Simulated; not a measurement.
The vibrational modes at Γ computed for GeBi (built on the sites of a database entry of GeAs), space group I4mm.

Level of theory: DFT r2SCAN, scalar-relativistic, plane waves, PAW. Settings: cutoff 500 eV, 16×16×16 k-mesh, Methfessel-Paxton occupations, smearing width 0.2 eV. With no gap, or one that is small against the smearing, the frequencies hang on the k mesh and the smearing, most of all near Kohn anomalies. The phonon runs are without spin polarisation, although the cell has an odd electron count. Spin-orbit coupling is left out, which can matter for the heavy elements here. The starting cell was built on a prototype and not taken from a measurement, so the phase need not exist.

Patterns of degenerate modes are one choice out of their space. Modes at Γ, with each element's share of the kinetic energy:

| mode | frequency (cm⁻¹) | symmetry | Ge % | Bi % |
| --- | --- | --- | --- | --- |
| 1 | 0.0 | acoustic | 26 | 74 |
| 2 | 0.0 | acoustic | 26 | 74 |
| 3 | 0.0 | acoustic | 26 | 74 |
| 4 | 128.1 | E | 74 | 26 |
| 5 | 128.1 | E | 74 | 26 |
| 6 | 168.9 | A1 | 74 | 26 |

Displacements in mode 5 (128.1 cm⁻¹), the largest set to 1:
```
Ge1  0.00  1.00  0.00
Bi2  0.00 -0.35  0.00
```

Displacements in mode 6 (168.9 cm⁻¹), the largest set to 1:
```
Ge1  0.00  0.00  1.00
Bi2  0.00  0.00 -0.35
```

**Question.** Describe the result.

2 atoms give 6 modes, of which three are translations at zero and 3 are optical. In the optical mode the centre of mass rests, so Ge takes the share M(Bi)/(M(Ge) + M(Bi)) = 74 % of the kinetic energy. The highest mode in this list at Γ, 168.9 cm⁻¹, is mostly motion of Ge (74 % of the kinetic energy).

Run time: 3.9 min on 8 threads of Intel Xeon Platinum 8559C (Emerald Rapids), shared host (DFPT phonons, r2SCAN, GeBi, 2 atoms, k-mesh 16×16×16, cutoff 500 eV).

[Logs are printed without paths, hosts, clocks, repeated set-up lines and the standing remarks that a program may print on its own settings, such as how far it seeks lower states.]

[Hosts, paths, dates, database ids (printed as entryN), source tags and the programs' standing remarks are cut or masked in the printed files.]
